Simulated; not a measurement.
## K2RbNaO2: complex band structure

Wanted: the relaxed cell of K2RbNaO2, its band edges and its decay constants. It is built by putting Rb for part of the Na in the KNaO structure of space group P4/nmm, with the volume rescaled by atomic radii. The parent structure comes from the Materials Project.

Calculated with an electronic-structure code; r2SCAN DFT, plane waves, PAW files, in the first sound run; inputs show where later runs differ.

The structure was built from a prototype and need not be the compound's stable phase.

### 1. Set-up

Symmetry: P-4m2, No. 115, tetragonal system. The conventional cell has a = 4.118 Å, b = 4.118 Å, c = 6.414 Å, α = 90.00°, β = 90.00°, γ = 90.00°. Nearest to K lie 5 O at 2.76 to 3.09 Å and 2 Na at 3.12 Å and 2 Rb at 3.12 Å. Na has 4 O at 2.44 Å nearest. Nearest to Rb lie 4 O at 2.44 Å. Nearest to O lie 2 Rb at 2.44 Å and 2 Na at 2.44 Å and 5 K at 2.76 to 3.09 Å. It derives from KNaO. Rb for part of the Na in the KNaO structure of space group P4/nmm. Farther neighbours and most contacts between anions are not listed.

As a file:

```cif
data_structure
_symmetry_space_group_name_H-M 'P-4m2'
_symmetry_Int_Tables_number 115
_cell_length_a 4.1179
_cell_length_b 4.1179
_cell_length_c 6.4138
_cell_angle_alpha 90.000
_cell_angle_beta 90.000
_cell_angle_gamma 90.000
_cell_volume 108.76
loop_
_atom_site_label
_atom_site_type_symbol
_atom_site_symmetry_multiplicity
_atom_site_Wyckoff_symbol
_atom_site_fract_x
_atom_site_fract_y
_atom_site_fract_z
_atom_site_occupancy
K1 K 2 g 0.50000 0.00000 0.36490 1
Na1 Na 1 b 0.50000 0.50000 0.00000 1
Rb1 Rb 1 a 0.00000 0.00000 0.00000 1
O1 O 2 g 0.00000 0.50000 0.20546 1
```

### 2. Cell and atoms at rest

The substituted atoms don't fit the parent's cell, so cell and atoms relax together. A small smearing keeps the run stable in case the gap closes on the way.

The input, input.yaml:

```yaml
crystal:
  lattice:
    - [4.1178712562, 0.0, 0.0]
    - [0.0, 4.1178712562, 0.0]
    - [0.0, 0.0, 6.4137816193]
  atoms:
    - { symbol: K, position: [0.5, 0.0, 0.36490412] }
    - { symbol: K, position: [0.0, 0.5, 0.63509588] }
    - { symbol: Na, position: [0.5, 0.5, 0.0] }
    - { symbol: Rb, position: [0.0, 0.0, 0.0] }
    - { symbol: O, position: [0.0, 0.5, 0.20545507] }
    - { symbol: O, position: [0.5, 0.0, 0.79454493] }
kpoints:
  mp_grid: { grid: [6, 6, 4] }
scf:
  occupations: { method: gaussian, width: 0.03 }
hamiltonian:
  xc: r2scan
output:
  forces: true
  stress: true
relax:
  f_tol: 0.02
  max_steps: 60
  cell: {}
```

On the command line:

```sh
$ dft run input.yaml --threads 2 --pin off --max-ram 4096MiB --backend cpu --events-out ev --progress --plain --runs-dir out
```

Numbers of over 12 decimals in the logs are rounded to 6 here.

Log:

```text
Engine: dft, x86_64-unknown-linux-gnu
Pseudopotentials: kind: paw
Pseudopotential: K, paw, valence charge 9, recommended cutoff 500 eV (meta_gga), K.paw
Pseudopotential: Na, paw, valence charge 9, recommended cutoff 500 eV (meta_gga), Na.paw
Pseudopotential: Rb, paw, valence charge 9, recommended cutoff 500 eV (meta_gga), Rb.paw
Pseudopotential: O, paw, valence charge 6, recommended cutoff 500 eV (meta_gga), O.paw
Functional definition: r2SCAN
  parameter k0 = 0.174
  parameter k1 = 0.065
  parameter a1 = 4.9479
  exchange = r2scan_x(k0 = k0, k1 = k1, a1 = a1)
  correlation = r2scan_c
Crystal: 6 atoms, lattice volume = 108.758 Å³
Basis set: ecut = 500 eV, 2775 PW (Γ), exchange–correlation on 128×128×192 points (64 copies of the dense FFT grid, shifted against one another)
Bands: 30, of which v1, the nominal top of the filled ones, is band 24 counted from 1 (23 counted from 0)
Symmetry: 8 space group operations
Space group: P-4m2 (ITA 115), of the structure as read, at distance tolerance 4.8e-5 Å
k-points: 30 of 144 (time reversal used)
Non-local potential: K, projectors of the file, l = 0: 3, l = 1: 2, l = 2: 2
Non-local potential: Na, projectors of the file, l = 0: 3, l = 1: 2, l = 2: 1
Non-local potential: Rb, projectors of the file, l = 0: 3, l = 1: 2, l = 2: 2
Non-local potential: O, projectors of the file, l = 0: 2, l = 1: 2, l = 2: 1
PAW form: soft (Blöchl's): semilocal exchange-correlation on the pseudo side does not see the compensation charge
PAW frozen core: K, regenerated for the run's functional (the file was generated under x = pbe(κ = 0.804, μ = 0.219515), c = pbe(β = 0.066725))
PAW frozen core: Na, regenerated for the run's functional (the file was generated under x = pbe(κ = 0.804, μ = 0.219515), c = pbe(β = 0.066725))
PAW frozen core: Rb, regenerated for the run's functional (the file was generated under x = pbe(κ = 0.804, μ = 0.219515), c = pbe(β = 0.066725))
PAW frozen core: O, regenerated for the run's functional (the file was generated under x = pbe(κ = 0.804, μ = 0.219515), c = pbe(β = 0.066725))
PAW one-centre angular grid: K, 302 points (default); XC on 160 Gauss nodes
PAW one-centre angular grid: Na, 302 points (default); XC on 339 of its mesh's 2595 points in the sphere
PAW one-centre angular grid: Rb, 302 points (default); XC on 160 Gauss nodes
PAW one-centre angular grid: O, 302 points (default); XC on 160 Gauss nodes
Initial density: superposition of atomic densities (neutral atoms: chi_scale 0, normalization atom), corrected by the library's trained network
Initial wavefunctions: pseudopotential atomic-orbital guess
Functional: x = r2scan, c = r2scan; τ floored in thin density (d = 2e-4 eV/Å³)
SCF iter   1: F=—  HF=-8989.143341 eV  |F-HF|=—  |Δ(HF+E_count)|=         —  Δρ=6.96e-3  dr2=4.75e-2  dr2_τ=8.67e-2  ethr=1.77e-3  ⟨swp⟩=8.0  Hψ=4626  notcnv=0
preconditioner: auto → Resta (q_TF=auto, 2.381 Å⁻¹)  ε∞=3.0  [insulator: Δε(μ)=2.430 eV  Ē_g=14.812 eV  σ=0.030 eV  W_gap=1.00  n_scr=28 (ndim 8)  ℏωp=20.8 eV  f_vac=0.037  D(μ)=0.00/eV (n_scr^D=0)  ε∞_Penn≈3.0]
SCF iter   2: F=—  HF=-8989.278096 eV  |F-HF|=—  |Δ(HF+E_count)|=   1.35e-1  Δρ=3.75e-3  dr2=5.36e-3  dr2_τ=1.96e-3  ethr=9.90e-5  ⟨swp⟩=3.0  Hψ=2027  notcnv=0  defer=47
SCF iter   3: F=—  HF=-8989.278511 eV  |F-HF|=—  |Δ(HF+E_count)|=   4.15e-4  Δρ=1.49e-3  dr2=1.80e-3  dr2_τ=1.62e-4  ethr=1.12e-5  ⟨swp⟩=2.0  Hψ=1489  notcnv=0  defer=17
automatic band count: iteration 3 solves 29 bands in place of 30: the levels show a gap, and the empty bands left out lie too high to hold charge; the band table lists the bands solved (type scf.n_extra_bands for more)
SCF iter   4: F=—  HF=-8989.278537 eV  |F-HF|=—  |Δ(HF+E_count)|=   2.58e-5  Δρ=4.89e-4  dr2=1.61e-4  dr2_τ=2.42e-5  ethr=3.74e-6  ⟨swp⟩=2.0  Hψ=1030  notcnv=0  defer=17
SCF iter   5: F=—  HF=-8989.278536 eV  |F-HF|=—  |Δ(HF+E_count)|=   8.37e-7  Δρ=7.40e-5  dr2=5.67e-6  dr2_τ=6.50e-7  ethr=3.36e-7  ⟨swp⟩=2.0  Hψ=1033  notcnv=0  defer=17
SCF iter   6: F=—  HF=-8989.278542 eV  |F-HF|=—  |Δ(HF+E_count)|=   6.22e-6  Δρ=1.66e-5  dr2=2.33e-7  dr2_τ=5.73e-8  ethr=1.18e-8  ⟨swp⟩=2.4  Hψ=1513  notcnv=0  defer=17
SCF iter   7: F=-8989.278542 eV  HF=-8989.278542 eV  |F-HF|=7.04e-9  |Δ(HF+E_count)|=   1.07e-7  Δρ=4.19e-6  dr2=2.56e-8  dr2_τ=1.56e-9  ethr=2.08e-10  ⟨swp⟩=4.2  Hψ=3136  notcnv=0
SCF 1 converged in 7 iterations: F = -8989.278542 eV  dr2 = 2.56e-8
  greatest PAW one-centre occupation: 1.000 electrons in one spin orbital (limit 2), on the Na atom at site 2 (counted from 0), in its partial waves of l = 0
relax step   1: F+E_penalty+E_count = -8989.27854219 eV  Δ(F+E_penalty+E_count) = +0.000e0 eV  max|allowed force component| = 1.658e0 eV/Å  Δτ_max = 0.0000 Å  P = +6.178 GPa  Ω = 108.758 Å³  (7 SCF iters, dr2 threshold 1.00e-7 eV, accepted)
Crystal: 6 atoms, lattice volume = 114.491 Å³
Basis set: ecut = 500 eV, 2863 PW (Γ), exchange–correlation on 128×128×192 points (64 copies of the dense FFT grid, shifted against one another)
Initial density: handed on by an earlier stage of this run
Initial wavefunctions: those handed on with the density
iter 1 solved again at ethr=4.65e-4 eV; its pass at ethr=3.10e-3 eV (dr2=2.23e-1 eV) is discarded
SCF iter   1: F=—  HF=-8989.127723 eV  |F-HF|=—  |Δ(HF+E_count)|=         —  Δρ=1.90e-2  dr2=2.23e-1  dr2_τ=3.02e0  ethr=4.65e-4  ⟨swp⟩=1.0  Hψ=4633  notcnv=0
automatic band count: iteration 1 solves 28 bands in place of 30: the levels show a gap, and the empty bands left out lie too high to hold charge; the band table lists the bands solved (type scf.n_extra_bands for more)
preconditioner: auto → Resta (q_TF=auto, 2.360 Å⁻¹)  ε∞=3.1  [insulator: Δε(μ)=2.108 eV  Ē_g=13.883 eV  σ=0.030 eV  W_gap=1.00  n_scr=28 (ndim 8)  ℏωp=20.2 eV  f_vac=0.042  D(μ)=0.00/eV (n_scr^D=0)  ε∞_Penn≈3.1]
SCF iter   2: F=—  HF=-8989.750624 eV  |F-HF|=—  |Δ(HF+E_count)|=   6.23e-1  Δρ=7.99e-3  dr2=3.94e-2  dr2_τ=4.75e-3  ethr=4.65e-4  ⟨swp⟩=3.0  Hψ=1555  notcnv=0
SCF iter   3: F=—  HF=-8989.747077 eV  |F-HF|=—  |Δ(HF+E_count)|=   3.55e-3  Δρ=3.19e-3  dr2=6.88e-3  dr2_τ=1.58e-3  ethr=8.21e-5  ⟨swp⟩=2.0  Hψ=1639  notcnv=0
SCF iter   4: F=—  HF=-8989.746833 eV  |F-HF|=—  |Δ(HF+E_count)|=   2.44e-4  Δρ=1.05e-3  dr2=1.38e-3  dr2_τ=1.63e-4  ethr=1.43e-5  ⟨swp⟩=2.0  Hψ=1468  notcnv=0
SCF iter   5: F=—  HF=-8989.746633 eV  |F-HF|=—  |Δ(HF+E_count)|=   2.01e-4  Δρ=3.94e-4  dr2=2.33e-4  dr2_τ=1.18e-5  ethr=2.87e-6  ⟨swp⟩=2.0  Hψ=1223  notcnv=0
SCF iter   6: F=—  HF=-8989.746625 eV  |F-HF|=—  |Δ(HF+E_count)|=   8.05e-6  Δρ=7.43e-5  dr2=1.36e-5  dr2_τ=5.84e-7  ethr=4.86e-7  ⟨swp⟩=2.0  Hψ=1020  notcnv=0
[...]
Crystal: 6 atoms, lattice volume = 121.911 Å³
Basis set: ecut = 500 eV, 3105 PW (Γ), exchange–correlation on 128×128×192 points (64 copies of the dense FFT grid, shifted against one another)
iter 1 solved again at ethr=5.55e-4 eV; its pass at ethr=3.10e-3 eV (dr2=2.66e-1 eV) is discarded
SCF iter   1: F=—  HF=-8989.305914 eV  |F-HF|=—  |Δ(HF+E_count)|=         —  Δρ=1.23e-2  dr2=2.70e-1  dr2_τ=3.54e0  ethr=5.55e-4  ⟨swp⟩=1.0  Hψ=4722  notcnv=0
automatic band count: iteration 1 solves 28 bands in place of 30: the levels show a gap, and the empty bands left out lie too high to hold charge; the band table lists the bands solved (type scf.n_extra_bands for more)
preconditioner: auto → Resta (q_TF=auto, 2.336 Å⁻¹)  ε∞=3.1  [insulator: Δε(μ)=1.949 eV  Ē_g=13.672 eV  σ=0.030 eV  W_gap=1.00  n_scr=28 (ndim 8)  ℏωp=19.6 eV  f_vac=0.043  D(μ)=0.00/eV (n_scr^D=0)  ε∞_Penn≈3.1]
SCF iter   2: F=—  HF=-8989.752478 eV  |F-HF|=—  |Δ(HF+E_count)|=   4.47e-1  Δρ=4.31e-3  dr2=2.06e-2  dr2_τ=4.46e-3  ethr=5.55e-4  ⟨swp⟩=3.0  Hψ=1764  notcnv=0
SCF iter   3: F=—  HF=-8989.750750 eV  |F-HF|=—  |Δ(HF+E_count)|=   1.73e-3  Δρ=1.59e-3  dr2=2.67e-3  dr2_τ=2.35e-4  ethr=4.29e-5  ⟨swp⟩=2.6  Hψ=1445  notcnv=0
SCF iter   4: F=—  HF=-8989.751360 eV  |F-HF|=—  |Δ(HF+E_count)|=   6.11e-4  Δρ=3.15e-4  dr2=1.57e-4  dr2_τ=1.62e-5  ethr=5.56e-6  ⟨swp⟩=2.1  Hψ=1319  notcnv=0
SCF iter   5: F=—  HF=-8989.751452 eV  |F-HF|=—  |Δ(HF+E_count)|=   9.13e-5  Δρ=2.58e-4  dr2=7.80e-5  dr2_τ=9.07e-6  ethr=3.27e-7  ⟨swp⟩=2.1  Hψ=1483  notcnv=0
SCF iter   6: F=—  HF=-8989.751444 eV  |F-HF|=—  |Δ(HF+E_count)|=   8.28e-6  Δρ=1.08e-4  dr2=1.17e-5  dr2_τ=1.58e-6  ethr=1.63e-7  ⟨swp⟩=2.0  Hψ=1350  notcnv=0
SCF iter   7: F=-8989.751443 eV  HF=-8989.751443 eV  |F-HF|=7.99e-8  |Δ(HF+E_count)|=   2.94e-7  Δρ=2.26e-5  dr2=5.31e-7  dr2_τ=2.59e-8  ethr=1.25e-9  ⟨swp⟩=3.0  Hψ=3330  notcnv=0
SCF 3 converged in 7 iterations: F = -8989.751443 eV  dr2 = 5.31e-7
relax step   3: F+E_penalty+E_count = -8989.75144314 eV  Δ(F+E_penalty+E_count) = -4.819e-3 eV  max|allowed force component| = 4.466e-1 eV/Å  Δτ_max = 0.1950 Å  P = +0.298 GPa  Ω = 121.911 Å³  energy of the carried Pulay correction = -2.863e-3 eV  (7 SCF iters, dr2 threshold 6.00e-7 eV, accepted)
[...]
relax step   4: F+E_penalty+E_count = -8989.79983764 eV  Δ(F+E_penalty+E_count) = -4.839e-2 eV  max|allowed force component| = 8.952e-2 eV/Å  Δτ_max = 0.0932 Å  P = +0.474 GPa  Ω = 119.408 Å³  energy of the carried Pulay correction = -2.343e-3 eV  (6 SCF iters, dr2 threshold 6.00e-7 eV, accepted)
[...]
relax step   5: F+E_penalty+E_count = -8989.80328452 eV  Δ(F+E_penalty+E_count) = -3.447e-3 eV  max|allowed force component| = 1.385e-2 eV/Å  Δτ_max = 0.0175 Å  P = -0.062 GPa  Ω = 121.167 Å³  energy of the carried Pulay correction = -2.710e-3 eV  (6 SCF iters, dr2 threshold 6.00e-7 eV, accepted)
[...]
relax step   6: F+E_penalty+E_count = -8989.80352387 eV  Δ(F+E_penalty+E_count) = -2.394e-4 eV  max|allowed force component| = 4.931e-3 eV/Å  Δτ_max = 0.0012 Å  P = +0.013 GPa  Ω = 121.087 Å³  energy of the carried Pulay correction = -2.693e-3 eV  (5 SCF iters, dr2 threshold 8.37e-8 eV, accepted)
Initial wavefunctions: pseudopotential atomic-orbital guess (no wavefunctions were taken with the density)
iter 1 solved again at ethr=2.68e-7 eV; its pass at ethr=3.10e-3 eV (dr2=1.29e-4 eV) is discarded
SCF iter   1: F=—  HF=-8989.805416 eV  |F-HF|=—  |Δ(HF+E_count)|=         —  Δρ=3.63e-4  dr2=6.35e-6  dr2_τ=2.16e-5  ethr=2.68e-7  ⟨swp⟩=3.0  Hψ=6990  notcnv=0
preconditioner: auto → Resta (q_TF=auto, 2.338 Å⁻¹)  ε∞=2.9  [insulator: Δε(μ)=2.140 eV  Ē_g=14.362 eV  σ=0.030 eV  W_gap=1.00  n_scr=28 (ndim 8)  ℏωp=19.7 eV  f_vac=0.038  D(μ)=0.00/eV (n_scr^D=0)  ε∞_Penn≈2.9]
SCF iter   2: F=—  HF=-8989.806058 eV  |F-HF|=—  |Δ(HF+E_count)|=   6.41e-4  Δρ=1.85e-4  dr2=1.70e-6  dr2_τ=2.88e-5  ethr=1.32e-8  ⟨swp⟩=2.0  Hψ=1620  notcnv=0
SCF iter   3: F=—  HF=-8989.806161 eV  |F-HF|=—  |Δ(HF+E_count)|=   1.04e-4  Δρ=1.54e-5  dr2=1.57e-7  dr2_τ=3.61e-8  ethr=3.53e-9  ⟨swp⟩=2.0  Hψ=1620  notcnv=0
SCF iter   4: F=—  HF=-8989.806162 eV  |F-HF|=—  |Δ(HF+E_count)|=   1.16e-7  Δρ=5.09e-6  dr2=1.99e-8  dr2_τ=3.97e-9  ethr=3.27e-10  ⟨swp⟩=2.0  Hψ=1620  notcnv=0
SCF iter   5: F=—  HF=-8989.806162 eV  |F-HF|=—  |Δ(HF+E_count)|=  5.29e-10  Δρ=2.61e-6  dr2=4.10e-9  dr2_τ=1.47e-9  ethr=4.14e-11  ⟨swp⟩=2.0  Hψ=1620  notcnv=0
SCF iter   6: F=—  HF=-8989.806162 eV  |F-HF|=—  |Δ(HF+E_count)|=   1.28e-9  Δρ=4.90e-7  dr2=1.18e-10  dr2_τ=9.86e-11  ethr=8.54e-12  ⟨swp⟩=2.0  Hψ=1620  notcnv=0
SCF iter   7: F=-8989.806162 eV  HF=-8989.806162 eV  |F-HF|=3.64e-12  |Δ(HF+E_count)|=  2.36e-10  Δρ=9.00e-8  dr2=8.19e-12  dr2_τ=1.32e-12  ethr=1.00e-12  ⟨swp⟩=4.1  Hψ=3093  notcnv=0
SCF 7 converged in 7 iterations: F = -8989.806162 eV  dr2 = 8.19e-12
relax step   7: F+E_penalty+E_count = -8989.80616161 eV  Δ(F+E_penalty+E_count) = -2.638e-3 eV  max|allowed force component| = 4.968e-3 eV/Å  Δτ_max = 0.0000 Å  P = +0.018 GPa  Ω = 121.087 Å³  stress off target by 2.89e-2 GPa  SCF on the basis re-selected at this cell (its energy is not comparable with the rows above)  (7 SCF iters)
basis re-selected at this cell: Δ(F+E_penalty+E_count) = -2.638e-3 eV, ΔP = +0.005 GPa vs the last step (what re-selecting the basis moved, of the pressure what is left beyond the Pulay correction that the steps carried, after the strain that the cell walked since its last selection, with what the two solves' SCF thresholds leave and, on support functions, any second-order correction that the steps lacked; it is no m [...]
SCF converged after 7 iterations
Free energy (F): -8989.806162 eV
Harris-Foulkes:  -8989.806162 eV  (|F-HF|=3.64e-12)
Internal energy: -8989.806162 eV  (E = F + TS)
E sigma→0 (E₀):  -8989.806162 eV
Fermi energy:    6.287933 eV
--- Per-component energies (eV) ---
  E_band       = -479.988225
  E_kinetic    = 1176.147980
  E_local      = -3453.732856  (includes V_loc(G=0)·N_el)
  E_nonlocal   = 408.468041
  E_hartree    = 1173.856886
  E_xc         = -579.753552
  E_vxc        = -795.988406  (∫ρ·V_xc dr)
  E_paw        = -4796.544686  (= ΣΔE_a)
  E_vpaw       = -212.317108  (= ΣTr[D̂ρ^β])
  E_aug_tail   = 0.001944  (compensation charges beyond the density's cutoff)
  E_vtau       = 49.718400  (kinetic-family band-sum trace: ∫τ·v_τ [+ j·A + Jᵃ·Aᵃ] dr)
  E_ewald      = -2917.620472
  E_core_change = -0.629447  (= ΣΔE_core)
  E_smearing   = -0.000000  (= −TS)
  E_closure    = 0.000000  (closes the sum)
  Σ components = -8989.806162   (vs F -8989.806162, Δ=0.00e0)
--- Forces (eV/Å), atoms counted from 1 ---
  atom   1  K      0.00000000    -0.00000000    -0.00016861
  atom   2  K      0.00000000    -0.00000000     0.00016861
  atom   3  Na    -0.00000000     0.00000000     0.00000000
  atom   4  Rb     0.00000000    -0.00000000     0.00000000
  atom   5  O     -0.00000000     0.00000000     0.00496826
  atom   6  O     -0.00000000     0.00000000    -0.00496826
  max |Σ_I F_I| component: 2.58e-17 eV/Å
--- Stress (GPa, compression-positive) ---
        0.013209       0.000000       0.000000
        0.000000       0.013209      -0.000000
        0.000000      -0.000000       0.028898
  P = ⅓ Tr σ = 0.0184 GPa (0.184 kbar)
--- Relaxed structure (6 steps of the walk, 6 accepted, 1 SCFs on fresh bases) ---
  F+E_penalty+E_count = -8989.80616161 eV   max|allowed force component| = 4.968e-3 eV/Å   (the final SCF, on the basis selected at the relaxed cell)
  cell:  # Å, volume = 121.0870 Å³
    - [4.294421, 0, 0]
    - [0, 4.294421, 0.0]
    - [0, 0.0, 6.565808]
  atoms:
    - { symbol: K, position: [0.5, 0, 0.382238] }
    - { symbol: K, position: [0, 0.5, 0.617762] }
    - { symbol: Na, position: [0.5, 0.5, 0.0] }
    - { symbol: Rb, position: [0, 0, 0] }
    - { symbol: O, position: [0, 0.5, 0.232752] }
    - { symbol: O, position: [0.5, 0, 0.767248] }
```

The job ended after 56 s (2 threads of Intel Xeon Platinum 8259CL at 2.50GHz (Skylake/Cascade Lake), shared host; peak memory 0.65 GiB).

Step by step:

```tsv
step	energy less that of the first step (eV)	largest force component (eV/Å)	pressure (GPa)	volume (Å³)
1	0.0000	1.6580	6.18	108.76
2	-0.4681	0.3236	1.64	114.49
3	-0.4729	0.4466	0.30	121.91
4	-0.5213	0.0895	0.47	119.41
5	-0.5247	0.0138	-0.06	121.17
6	-0.5250	0.0049	0.01	121.09
7*	-0.5276	0.0050	0.02	121.09
```

Relaxation steps marked * repeat the geometry before them on a plane-wave basis chosen anew for their cell, so energy and pressure can jump there.

The run keeps the 8 symmetry operations that it works with, so distortions that break them were not tested.

```tsv
conventional cell, symmetrised	before	after	change
a (Å)	4.118	4.294	+4.3 %
b (Å)	4.118	4.294	+4.3 %
c (Å)	6.414	6.566	+2.4 %
volume (Å³/atom)	18.13	20.18	+11.3 %
```

The atoms that moved most (Å, as changes of fractional coordinates times the final cell):

```tsv
atom	dx	dy	dz	length
O5	0.000	0.000	0.179	0.179
O6	0.000	0.000	-0.179	0.179
K1	0.000	0.000	0.114	0.114
K2	0.000	0.000	-0.114	0.114
```

Final coordinates:

```cif
data_structure
_symmetry_space_group_name_H-M 'P 1'
_symmetry_Int_Tables_number 1
_cell_length_a 4.2944
_cell_length_b 4.2944
_cell_length_c 6.5658
_cell_angle_alpha 90.000
_cell_angle_beta 90.000
_cell_angle_gamma 90.000
_cell_volume 121.09
loop_
_atom_site_label
_atom_site_type_symbol
_atom_site_fract_x
_atom_site_fract_y
_atom_site_fract_z
_atom_site_occupancy
K1 K 0.50000 0.00000 0.38224 1
K2 K 0.00000 0.50000 0.61776 1
Na3 Na 0.50000 0.50000 0.00000 1
Rb4 Rb 0.00000 0.00000 0.00000 1
O5 O 0.00000 0.50000 0.23275 1
O6 O 0.50000 0.00000 0.76725 1
```

Numbers from this step:

- free energy: -8989.8062 eV
- Fermi energy: 6.288 eV
- pressure: 0.01844 GPa

The largest force component on a free atom ends at 0.0050 eV/Å.

### 3. Band edges

The energy window and the wavevectors of the next steps follow from the band edges, so these are searched first, off the mesh as well.

The input, input.yaml:

```yaml
crystal:
  lattice:
    - [4.2944213297, 0.0, 0.0]
    - [0.0, 4.2944213297, 0.0]
    - [0.0, 0.0, 6.5658080329]
  atoms:
    - { symbol: K, position: [0.5, 0.0, 0.3822381066] }
    - { symbol: K, position: [0.0, 0.5, 0.6177618934] }
    - { symbol: Na, position: [0.5, 0.5, 0.0] }
    - { symbol: Rb, position: [0.0, 0.0, 0.0] }
    - { symbol: O, position: [0.0, 0.5, 0.2327516625] }
    - { symbol: O, position: [0.5, 0.0, 0.7672483375] }
kpoints:
  mp_grid: { grid: [6, 6, 4] }
  band_path: { path: [VBM, CBM], npoints: 30 }
scf:
  occupations: { method: fixed }
hamiltonian:
  xc: r2scan
output:
  eigenvalues: true
  write_potential: true
  write_density: true
  volumetric_format: npy
```

Log:

```text
[...]
Crystal: 6 atoms, lattice volume = 121.087 Å³
Basis set: ecut = 500 eV, 3071 PW (Γ), exchange–correlation on 128×128×192 points (64 copies of the dense FFT grid, shifted against one another)
Bands: 30, of which v1, the nominal top of the filled ones, is band 24 counted from 1 (23 counted from 0)
Symmetry: 8 space group operations
[...]
k-points: 30 of 144 (time reversal used)
[...]
SCF iter   1: F=—  HF=-8989.712412 eV  |F-HF|=—  |Δ(HF+E_count)|=         —  Δρ=8.28e-3  dr2=1.03e-1  dr2_τ=7.56e-2  ethr=1.77e-3  ⟨swp⟩=4.9  Hψ=3372  notcnv=0  defer=100
[...]
SCF iter   7: F=-8989.806162 eV  HF=-8989.806162 eV  |F-HF|=5.32e-9  |Δ(HF+E_count)|=   3.38e-7  Δρ=2.86e-6  dr2=1.35e-8  dr2_τ=6.91e-10  ethr=2.08e-10  ⟨swp⟩=9.7  Hψ=4198  notcnv=0
SCF 1 converged in 7 iterations: F = -8989.806162 eV  dr2 = 1.35e-8
[...]
NSCF: frozen V_eff on 40 k-points
[...]
SCF converged after 7 iterations
Free energy (F): -8989.806162 eV
[...]
Internal energy: -8989.806162 eV  (E = F + TS)
E sigma→0 (E₀):  -8989.806162 eV
Fermi energy:    5.218273 eV
[...]
--- Band table (eV; the first three rows and the last of 30) ---
  k-point 0: bands = [... 20 lower, 4.6831, 4.6831, 5.1165, 5.1165, 7.3576, 9.1922, 10.3492, 10.4409, ... 2 higher]
  k-point 1: bands = [... 20 lower, 4.7267, 4.7267, 5.0899, 5.0899, 7.8195, 9.3544, 9.7939, 10.8527, ... 2 higher]
  k-point 2: bands = [... 20 lower, 4.7785, 4.7785, 5.0552, 5.0552, 8.6577, 8.9265, 9.5987, 11.2839, ... 2 higher]
  k-point 29: bands = [... 20 lower, 4.5792, 4.9803, 4.9803, 5.2183, 10.9034, 10.9837, 10.9837, 11.4039, ... 2 higher]
```

Wall time 28 s (2 threads); peak memory 0.61 GiB.

This step gave:

```
Fermi energy        : 5.218 eV
gap on the k-mesh   : 2.139 eV
gap on path         : 2.139 eV, by band count; negative where bands overlap
direct gap on path  : 2.241 eV
edge places on path : 0, 1.140 1/A along the path
```

The electronic bands at the labelled points (eV, zero at the Fermi level (highest filled level under fixed occupations); v1 is the highest filled band, c1 the lowest empty one):

```tsv
point	v4	v3	v2	v1	c1	c2	c3	c4
VBM	-0.64	-0.24	-0.24	0.00	5.69	5.77	5.77	6.19
halfway	-0.56	-0.46	-0.37	-0.18	4.25	4.99	5.35	5.86
CBM	-0.54	-0.54	-0.10	-0.10	2.14	3.97	5.13	5.22
```

The searched edges give 2.14 eV, as on the mesh.

(Part 1 of 3 ends here.)

[Logs are printed without paths, hosts, clocks, repeated set-up lines and the standing remarks that a program may print on its own settings, such as how far it seeks lower states.]

[Hosts, paths, dates, database ids (printed as entryN), source tags and the programs' standing remarks are cut or masked in the printed files.]
